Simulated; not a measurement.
# What other settings do to the phonons of CsHfI3 (built on the sites of a database entry of CsSnBr3)

Wanted: the effect of changed and faulty phonon settings on CsHfI3 (built on the sites of a database entry of CsSnBr3).

Method: DFT PBE, scalar-relativistic, plane waves, norm-conserving pseudopotentials.

The structure was built from a prototype and need not be the compound's stable phase.

## Step 1: The structure

The structure is cubic, space group Pm-3m (No. 221). Conventional cell: a = 5.845 Å, b = 5.845 Å, c = 5.845 Å, α = 90.00°, β = 90.00°, γ = 90.00°. Nearest to Cs lie 12 I at 4.13 Å. Hf has 6 I at 2.92 Å nearest. I has 2 Hf at 2.92 Å and 4 Cs at 4.13 Å nearest. Farther neighbours and most contacts between anions are not listed.

## Step 2: Linear response at the zone centre

The cell comes from relaxations at this level that are not shown. The zone centre comes first: it holds the modes that light can see, as far as symmetry allows. No field response is asked, since the mesh shows no gap.

input.yaml reads:

```yaml
crystal:
  lattice:
    - [5.8448919929, 0.0, 0.0]
    - [0.0, 5.8448919929, 0.0]
    - [0.0, 0.0, 5.8448919929]
  atoms:
    - { symbol: Cs, position: [0.0, 0.0, 0.0] }
    - { symbol: Hf, position: [0.5, 0.5, 0.5] }
    - { symbol: I, position: [0.5, 0.0, 0.5] }
    - { symbol: I, position: [0.5, 0.5, 0.0] }
    - { symbol: I, position: [0.0, 0.5, 0.5] }
kpoints:
  mp_grid: { grid: [6, 6, 6] }
hamiltonian:
  xc: pbe
  pseudopotentials: { kind: nc }
scf:
  occupations: { method: methfessel_paxton, width: 0.2 }
output:
  eigenvalues: true
phonons:
  method: dfpt
```

On the command line:

```sh
> dft run input.yaml --threads 8 --pin off --max-ram 14336MiB --backend cpu --events-out ev --progress --plain --runs-dir out
```

Numbers of over 12 decimals in the logs are rounded to 6 here.

What it wrote:

```text
zone centre: on kpoints.mp_grid the ground state, and the responses unless they are solved on pairs of k-points, stand on 64 of the mesh's 216 k-points, reduced under 8 symmetry operations, with k and −k counted as one. Each operation leaves every solved displacement unchanged or reverses it
Engine: dft, aarch64-unknown-linux-gnu
Pseudopotentials: kind: nc
Pseudopotential: Cs, nc, valence charge 9, recommended cutoff 680.284656 eV (normal), Cs.nc.paw
Pseudopotential: Hf, nc, valence charge 26, recommended cutoff 1143 eV (normal), Hf.nc.paw
Pseudopotential: I, nc, valence charge 7, recommended cutoff 952.398519 eV (normal), I.nc.paw
Functional definition: PBE
  parameter kappa = 0.804
  parameter beta = 0.066725
  exchange = pbe_x(kappa = kappa, mu = beta*pi^2/3)
  correlation = pbe_c(beta = beta)
Crystal: 5 atoms, lattice volume = 199.678 Å³
Basis set: ecut = 1143 eV, 17461 PW (Γ), exchange–correlation on 144×144×144 points (8 copies of the dense FFT grid, shifted against one another)
Bands: 34, of which v1, the nominal top of the filled ones, is band 28 counted from 1 (27 counted from 0)
Symmetry: 48 space group operations
k-points: 64 of 216 (irreducible under 8 space group operations)
Non-local potential: Cs, projectors of the file, l = 0: 2, l = 1: 2, l = 2: 2, l = 3: 2
Non-local potential: Hf, projectors of the file, l = 0: 2, l = 1: 2, l = 2: 2, l = 3: 2
Non-local potential: I, projectors of the file, l = 0: 2, l = 1: 2, l = 2: 2, l = 3: 2
Initial density: superposition of atomic densities (chi_scale 0.1, normalization cell, long waves kept (reshape's long-wave potential 0.00 eV rms))
Initial wavefunctions: pseudopotential atomic-orbital guess
Functional: x = pbe(κ = 0.804, μ = 0.219515), c = pbe(β = 0.066725)
SCF iter   1: F=—  HF=-8938.879703 eV  |F-HF|=—  |Δ(HF+E_count)|=         —  Δρ=5.93e-2  dr2=1.81e1  ethr=3.10e-3  ⟨swp⟩=8.0  Hψ=9991  notcnv=0
preconditioner: auto → Kerker (q_TF=auto, 2.207 Å⁻¹)  [metal: Δε(μ)=0.048 eV  Ē_g=11.067 eV  σ=0.200 eV  W_gap=0.20  n_scr=32 (ndim 8)  ℏωp=17.8 eV  f_vac=0.005  D(μ)=6.65/eV (n_scr^D=56)]
SCF iter   2: F=—  HF=-8935.290043 eV  |F-HF|=—  |Δ(HF+E_count)|=    3.59e0  S|Δr|=    0.00e0  Δρ=1.43e-2  dr2=1.07e0  ethr=3.10e-3  ⟨swp⟩=10.4  Hψ=19084  notcnv=0
automatic band count: the SCF goes on with 40 bands, as 34 were too few: they end inside the smearing window of the response
SCF iter   3: F=—  HF=-8935.009810 eV  |F-HF|=—  |Δ(HF+E_count)|=   2.80e-1  S|Δr|=    0.00e0  Δρ=5.81e-3  dr2=1.97e-1  ethr=1.91e-3  ⟨swp⟩=2.9  Hψ=3556  notcnv=0  defer=30
SCF iter   4: F=—  HF=-8934.953986 eV  |F-HF|=—  |Δ(HF+E_count)|=   5.58e-2  S|Δr|=    0.00e0  Δρ=2.92e-3  dr2=3.88e-2  ethr=3.52e-4  ⟨swp⟩=2.9  Hψ=4879  notcnv=0  defer=30
SCF iter   5: F=—  HF=-8934.950166 eV  |F-HF|=—  |Δ(HF+E_count)|=   3.82e-3  S|Δr|=    0.00e0  Δρ=7.34e-4  dr2=2.75e-3  ethr=6.94e-5  ⟨swp⟩=2.2  Hψ=4145  notcnv=0  defer=171
SCF iter   6: F=—  HF=-8934.951028 eV  |F-HF|=—  |Δ(HF+E_count)|=   8.61e-4  S|Δr|=    0.00e0  Δρ=2.49e-4  dr2=1.02e-4  ethr=4.92e-6  ⟨swp⟩=2.2  Hψ=3616  notcnv=0  defer=171
SCF iter   7: F=—  HF=-8934.951151 eV  |F-HF|=—  |Δ(HF+E_count)|=   1.24e-4  S|Δr|=    0.00e0  Δρ=1.03e-4  dr2=2.08e-5  ethr=1.82e-7  ⟨swp⟩=2.0  Hψ=4253  notcnv=0  defer=171
SCF iter   8: F=—  HF=-8934.951186 eV  |F-HF|=—  |Δ(HF+E_count)|=   3.44e-5  S|Δr|=    0.00e0  Δρ=2.32e-5  dr2=1.72e-6  ethr=3.71e-8  ⟨swp⟩=2.0  Hψ=4220  notcnv=0  defer=171
SCF iter   9: F=—  HF=-8934.951470 eV  |F-HF|=—  |Δ(HF+E_count)|=   2.85e-4  S|Δr|=    0.00e0  Δρ=6.73e-6  dr2=3.66e-7  ethr=3.07e-9  ⟨swp⟩=2.1  Hψ=3456  notcnv=0  defer=171
SCF iter  10: F=—  HF=-8934.951470 eV  |F-HF|=—  |Δ(HF+E_count)|=   2.73e-8  S|Δr|=    0.00e0  Δρ=3.04e-6  dr2=5.92e-8  ethr=6.53e-10  ⟨swp⟩=2.5  Hψ=3714  notcnv=0  defer=171
SCF iter  11: F=—  HF=-8934.951470 eV  |F-HF|=—  |Δ(HF+E_count)|=   5.59e-8  S|Δr|=    0.00e0  Δρ=1.09e-6  dr2=3.72e-9  ethr=1.06e-10  ⟨swp⟩=2.0  Hψ=3877  notcnv=0  defer=171
SCF iter  12: F=—  HF=-8934.951470 eV  |F-HF|=—  |Δ(HF+E_count)|=   4.97e-9  S|Δr|=    0.00e0  Δρ=3.06e-7  dr2=1.72e-10  ethr=6.64e-12  ⟨swp⟩=2.1  Hψ=4057  notcnv=0  defer=171
SCF iter  13: F=-8934.951470 eV  HF=-8934.951470 eV  |F-HF|=1.09e-11  |Δ(HF+E_count)|=  2.33e-10  S|Δr|=    0.00e0  Δρ=5.99e-8  dr2=7.18e-12  ethr=1.00e-12  ⟨swp⟩=17.3  Hψ=20253  notcnv=0
SCF 1 converged in 13 iterations: F = -8934.951470 eV  dr2 = 7.18e-12
DFPT response loops at Γ: preconditioner auto → Kerker (q_TF=auto, 2.207 Å⁻¹) (partly filled bands, converged f_vac=0.036); β = 1.00, the filter's whole step (`scf.mixing.beta` (0.50) is not read by the response loops under this deck's `scf.mixing.preconditioner`; to damp them name `kerker` or `kerker_dos`, under which they read `scf.mixing.beta`, and type it under 1.00, their step now; both keys bind the ground state too); Broyden in place of MSR1
SCF converged after 13 iterations
Stability not checked: this state was not tested for a lower state beside it, because cold or Methfessel-Paxton smearing, or corrected tetrahedra, fill the levels in a way that the test cannot read (fill_not_monotonic; see scf.lower_state_search)
Free energy (F): -8934.951470 eV
Harris-Foulkes:  -8934.951470 eV  (|F-HF|=1.09e-11)
Internal energy: -8934.933106 eV  (E = F + TS)
E sigma→0 (E₀):  -8934.946879 eV
Entropy (-TS):   -0.018365 eV (-3.673 meV/atom)
Fermi energy:    8.191953 eV
--- Per-component energies (eV) ---
  E_band       = -343.330419
  E_kinetic    = 4190.197338
  E_local      = -10249.358163  (includes V_loc(G=0)·N_el)
  E_nonlocal   = -1033.187173
  E_hartree    = 3927.465869
  E_xc         = -1536.999879
  E_vxc        = -1105.914086  (∫ρ·V_xc dr)
  E_ewald      = -4233.051098
  E_smearing   = -0.018365  (= −TS)
  E_closure    = -0.000000  (closes the sum)
  Σ components = -8934.951470   (vs F -8934.951470, Δ=0.00e0)
--- Band table (eV; the first three rows and the last of 64) ---
  k-point 0: bands = [... 24 lower, 4.6069, 4.6069, 4.6069, 7.1662, 7.1662, 7.1662, 7.6961, 8.6377, ... 8 higher]
  k-point 1: bands = [... 24 lower, 4.1535, 4.5058, 4.5058, 7.1868, 7.5214, 7.5214, 7.9993, 8.6484, ... 8 higher]
  k-point 2: bands = [... 24 lower, 3.9118, 4.3894, 4.3894, 7.2296, 8.1402, 8.2303, 8.2303, 8.6620, ... 8 higher]
  k-point 63: bands = [... 24 lower, 4.9473, 4.9473, 4.9473, 9.1924, 9.1924, 9.1924, 9.6923, 9.9715, ... 8 higher]
--- Phonons (Γ-DFPT): 4 representative perturbations + reference, on 64 of 216 k-points (Σ response iterations 13) ---
  k mesh reduced under 8 symmetry operations, with k and −k counted as one. Each operation leaves every solved displacement unchanged or reverses it
  ASR residual: 1.688e-4 → 0.000e0 eV/Å²; symmetrization residual: 1.135e-4 eV/Å²
  ASR residual per site (eV/Å²): 1.48e-4 1.69e-4 1.55e-4 1.55e-4 1.55e-4
  Γ frequencies (cm⁻¹): 0.00 0.00 0.00 31.45 31.45 31.45 40.41 40.41 40.41 55.49 55.49 55.49 141.90 141.90 141.90
  non-analytic LO–TO correction: not included (Born effective charges unavailable; polar crystals: no LO–TO splitting at Γ)
```

Run time: 2.8 min. Hardware: 8 threads of Arm Neoverse V1, shared host; peak memory 8.1 GiB.

Numbers from this step:

| Quantity | Value |
| --- | --- |
| volume per atom | 39.94 Å³ |
| gap on the k-mesh | 0 eV |
| sum-rule residual before enforcement | 1.69e-4 eV/Å² |
| point group | m-3m |
| highest optical mode at the zone centre (no LO-TO term) | 141.9 cm⁻¹ |
| lowest optical zone-centre mode | 31.45 cm⁻¹ |

Patterns of degenerate modes are one choice out of their space. Modes at Γ, with each element's share of the kinetic energy:

| mode | frequency (cm⁻¹) | symmetry | Cs % | Hf % | I % |
| --- | --- | --- | --- | --- | --- |
| 1 | 0.0 | acoustic | 19 | 26 | 55 |
| 2 | 0.0 | acoustic | 19 | 26 | 55 |
| 3 | 0.0 | acoustic | 19 | 26 | 55 |
| 4 | 31.4 | T1u | 70 | 19 | 10 |
| 5 | 31.4 | T1u | 70 | 19 | 10 |
| 6 | 31.4 | T1u | 70 | 19 | 10 |
| 7 | 40.4 | T2u | 0 | 0 | 100 |
| 8 | 40.4 | T2u | 0 | 0 | 100 |
| 9 | 40.4 | T2u | 0 | 0 | 100 |
| 10 | 55.5 | T1u | 10 | 22 | 68 |
| 11 | 55.5 | T1u | 10 | 22 | 68 |
| 12 | 55.5 | T1u | 10 | 22 | 68 |
| 13 | 141.9 | T1u | 0 | 33 | 67 |
| 14 | 141.9 | T1u | 0 | 33 | 67 |
| 15 | 141.9 | T1u | 0 | 33 | 67 |

Displacements in mode 5 (31.4 cm⁻¹), the largest set to 1:
```
Cs1  1.00 -0.02 -0.19
Hf2 -0.45  0.01  0.08
I3  -0.01  0.01  0.00
I4  -0.01  0.00  0.07
I5  -0.39  0.00  0.00
```

Displacements in mode 13 (141.9 cm⁻¹), the largest set to 1:
```
Cs1  0.01  0.00  0.00
Hf2 -0.60  0.00  0.00
I3  -0.09  0.00  0.00
I4  -0.09  0.00  0.00
I5   1.00  0.00  0.00
```

Before it was imposed, the acoustic sum rule was missed by 1.7e-4 eV/Å². Small misses are needed for a sound result but don't prove that mesh and cutoff are converged. The lowest optical mode is real, 31.4 cm⁻¹.

## Step 3: Response at finite wavevector

Stability and thermal properties need the whole zone. Linear response on a 2×2×2 q mesh gives force constants as far as a supercell of that size would.

input.yaml, as its differences from that of step 2:

```diff
@@ -22 +22,8 @@
   method: dfpt
+  qmesh: [2, 2, 2]
+  temperatures: { t_max: 1000, t_step: 50 }
+  qpath:
+    path:
+      - [[0.0, 0.0, 0.0], [0.0, 0.5, 0.0], [0.5, 0.5, 0.0], [0.0, 0.0, 0.0], [0.5, 0.5, 0.5], [0.0, 0.5, 0.0]]
+      - [[0.5, 0.5, 0.5], [0.5, 0.5, 0.0]]
+    npoints: 10
```

What it wrote:

```text
[...]
Crystal: 5 atoms, lattice volume = 199.678 Å³
Basis set: ecut = 1143 eV, 17461 PW (Γ), exchange–correlation on 144×144×144 points (8 copies of the dense FFT grid, shifted against one another)
Bands: 34, of which v1, the nominal top of the filled ones, is band 28 counted from 1 (27 counted from 0)
Symmetry: 48 space group operations
k-points: 20 of 216
[...]
SCF iter   1: F=—  HF=-8938.879462 eV  |F-HF|=—  |Δ(HF+E_count)|=         —  Δρ=5.93e-2  dr2=1.81e1  ethr=3.10e-3  ⟨swp⟩=8.2  Hψ=3133  notcnv=0
[...]
SCF iter  13: F=-8934.951470 eV  HF=-8934.951470 eV  |F-HF|=3.64e-12  |Δ(HF+E_count)|=  2.15e-10  S|Δr|=    0.00e0  Δρ=5.62e-8  dr2=6.32e-12  ethr=1.00e-12  ⟨swp⟩=18.1  Hψ=6128  notcnv=0
SCF 1 converged in 13 iterations: F = -8934.951470 eV  dr2 = 6.32e-12
[...]
iter 1 solved again at ethr=6.08e-7 eV; its pass at ethr=3.10e-3 eV (dr2=3.40e-4 eV) is discarded
SCF iter   1: F=—  HF=-8934.951183 eV  |F-HF|=—  |Δ(HF+E_count)|=         —  Δρ=3.60e-6  dr2=1.95e-8  ethr=6.08e-7  ⟨swp⟩=4.9  Hψ=5521  notcnv=0
eigensolver tolerance schedule: the retry pair's looser diagonalisation over-reported the residual by 17412.54 of it (diagonalisation noise at an unbounded share of the residual, at the tolerance the schedule requests for it); recorded, not acted on — ethr = c·dr2/N_el stays at c = 1.0e-1
[...]
SCF iter   2: F=—  HF=-8934.951470 eV  |F-HF|=—  |Δ(HF+E_count)|=   2.88e-4  S|Δr|=    0.00e0  Δρ=3.96e-6  dr2=2.80e-8  ethr=3.49e-11  ⟨swp⟩=5.2  Hψ=2607  notcnv=0
[...]
SCF iter  10: F=-8934.951470 eV  HF=-8934.951470 eV  |F-HF|=1.82e-12  |Δ(HF+E_count)|=  7.82e-11  S|Δr|=    0.00e0  Δρ=3.13e-8  dr2=1.36e-12  ethr=1.00e-12  ⟨swp⟩=4.2  Hψ=2669  notcnv=0
SCF 2 converged in 10 iterations: F = -8934.951470 eV  dr2 = 1.36e-12
phonons: the bands overlap, so this run is a metal and interpolates without the dipole-dipole term. If the crystal is really an insulator or semiconductor, its LO-TO splitting is missing
NSCF: frozen V_eff on 20 k-points
WARN: eigensolver did not converge (k=0): 1 band(s) unlocked after 2 eigensolves, warm-restarted (20 sweeps on the last) at ethr=1.31e-12 eV (storage-precision floor; scheduled 1.00e-12 eV) (lowest unlocked band 39, counted from 0; max residual 7.18e-6 eV among the unlocked bands, 7.18e-6 eV over every band; other slots of this pass that fall short are told together in one closing line; warning suppressed until the next SCF loop or pass starts)
WARN: eigensolver did not converge in 3 slots of this pass, the one above among them; of largest residual over every band (k=1): 1 band(s) unlocked (lowest unlocked band 39, counted from 0; max residual 7.55e-5 eV among the unlocked bands, 7.55e-5 eV over every band); of lowest unlocked band (k=0): band 39
[...]
DFPT response loops at q = (0, 0, 0) (fractional): preconditioner auto → Kerker (q_TF=auto, 2.207 Å⁻¹) (partly filled bands, converged f_vac=0.036); β = 1.00, the filter's whole step (`scf.mixing.beta` (0.50) is not read by the response loops under this deck's `scf.mixing.preconditioner`; to damp them name `kerker` or `kerker_dos`, under which they read `scf.mixing.beta`, and type it under 1.00, their step now; both keys bind the ground state too); Broyden in place of MSR1
[...]
SCF converged after 13 iterations
[...]
Free energy (F): -8934.951470 eV
[...]
Internal energy: -8934.933106 eV  (E = F + TS)
E sigma→0 (E₀):  -8934.946879 eV
Entropy (-TS):   -0.018365 eV (-3.673 meV/atom)
Fermi energy:    8.191953 eV
[...]
--- Band table (eV; the first three rows and the last of 20) ---
  k-point 0: bands = [... 24 lower, 4.6069, 4.6069, 4.6069, 7.1662, 7.1662, 7.1662, 7.6961, 8.6377, ... 8 higher]
  k-point 1: bands = [... 24 lower, 4.1535, 4.5058, 4.5058, 7.1868, 7.5214, 7.5214, 7.9993, 8.6484, ... 8 higher]
  k-point 2: bands = [... 24 lower, 3.9118, 4.3894, 4.3894, 7.2296, 8.1402, 8.2303, 8.2303, 8.6620, ... 8 higher]
  k-point 19: bands = [... 24 lower, 4.9473, 4.9473, 4.9473, 9.1924, 9.1924, 9.1924, 9.6923, 9.9715, ... 8 higher]
--- Phonons (Γ-DFPT): 4 representative perturbations + reference (Σ response iterations 10) ---
  ASR residual: 3.914e-4 → 0.000e0 eV/Å²; symmetrization residual: 3.480e-4 eV/Å²
  ASR residual per site (eV/Å²): 1.66e-4 9.82e-7 3.91e-4 3.91e-4 3.91e-4
[...]
--- Phonons (arbitrary-q DFPT): 4 irreducible q on the 2×2×2 mesh ---
  q = [0.0000, 0.0000, 0.0000] (star 1, of the zone-centre solve; hermiticity 1.10e-4, symmetrization 3.94e-14): 0.00 0.00 0.00 31.47 31.47 31.47 40.41 40.41 40.41 55.50 55.50 55.50 141.90 141.90 141.90
  q = [0.0000, 0.0000, -0.5000] (star 3, 9 solved perturbations in 504 linear systems a pass and spin channel, the states on 64 of 216 k-point pairs; hermiticity 1.52e-6, symmetrization 7.34e-12, the responses' own estimated error 6.9e-4 eV/Å²): 27.92 27.92 28.22 28.22 39.15 42.50 48.91 48.91 50.61 50.82 50.82 57.07 130.23 136.50 136.50
[...]
sum rule: each row above includes the acoustic sum rule's correction from the zone centre's row sums; it moved no ω² by more than (0.92 cm⁻¹)²
  mesh force constants: q→R imaginary residual 8.77e-19; ASR residual 3.914e-4 → 0.000e0 eV/Å²; symmetrization residual 7.994e-15 eV/Å²
  interpolated dispersion: 62 rows × 15 modes
  density of states and harmonic sums: on the 12×12×12 q-mesh, interpolated from the force constants of a 2×2×2 supercell (no non-analytic term)
  largest difference from the sums on the solved wave vectors: F 9.67e-2 eV, S 1.29e-4 and C_V 3.22e-5 eV/K
  zero-point energy: 0.056173 eV/cell   skipped modes (ω ≤ 0): 3   left out of the sums: 1.16e-4 of the cell's modes: C_V's classical limit lies that fraction below 3 k_B per atom; for a crystal, a wire or a layer, F and S can be off by more, and a phonons.interpolated_qmesh denser along its periods is the remedy for the sampling
```

The job ended after 17 min (8 threads; peak memory 5.9 GiB; 2.1 h of CPU time).

Numbers from this step:

```yaml
sum_rule_residual_before_enforcement: 3.91e-4 eV/Å²
lowest_frequency_on_the_path: 0 cm⁻¹
highest_frequency_on_the_path_or_at_a_solved_wavevector: 142.5 cm⁻¹
mean_frequency: 60.4 cm⁻¹
debye_temperature_second_moment: 133 K
logarithmic_mean_frequency: 51.1 cm⁻¹
lowest_optical_zone_centre_mode: 31.47 cm⁻¹
lowest_mode_on_the_q_mesh_acoustic_modes_at_gamma_apart: 17.18 cm⁻¹
zero_point_energy_per_atom: 11.23 meV
heat_capacity_at_300_k: 24.7 J/(mol atoms K)
vibrational_entropy_at_300_k: 60.15 J/(mol atoms K)
edges_of_the_widest_gap_between_branches_on_path_and_mesh: 67.2, 127 cm⁻¹
```

Frequencies (cm⁻¹) solved at each irreducible wavevector; negative means imaginary. Frequencies by wavevector, by row:

| q in reciprocal lattice units | star | mode 1 | mode 2 | mode 3 | mode 4 | mode 13 | mode 14 | mode 15 |
| --- | --- | --- | --- | --- | --- | --- | --- | --- |
| 0 0 0 | 1 | 0 | 0 | 0 | 31.5 | 141.9 | 141.9 | 141.9 |
| 0 0 -0.5 | 3 | 27.9 | 27.9 | 28.2 | 28.2 | 130.2 | 136.5 | 136.5 |
| 0 -0.5 -0.5 | 3 | 18.1 | 32.3 | 33.5 | 33.5 | 127 | 130.8 | 136.7 |
| -0.5 -0.5 -0.5 | 1 | 17.2 | 17.2 | 17.2 | 31.1 | 128.7 | 128.7 | 142.5 |

Symmetry leaves 4 wavevectors to solve. The lowest mode among them, the acoustic zeros apart, lies at q = (-0.5, -0.5, -0.5) and is real, 17.2 cm⁻¹.

(Part 1 of 2 ends here.)

[Logs are printed without paths, hosts, clocks, repeated set-up lines and the standing remarks that a program may print on its own settings, such as how far it seeks lower states.]

[Hosts, paths, dates, database ids (printed as entryN), source tags and the programs' standing remarks are cut or masked in the printed files.]
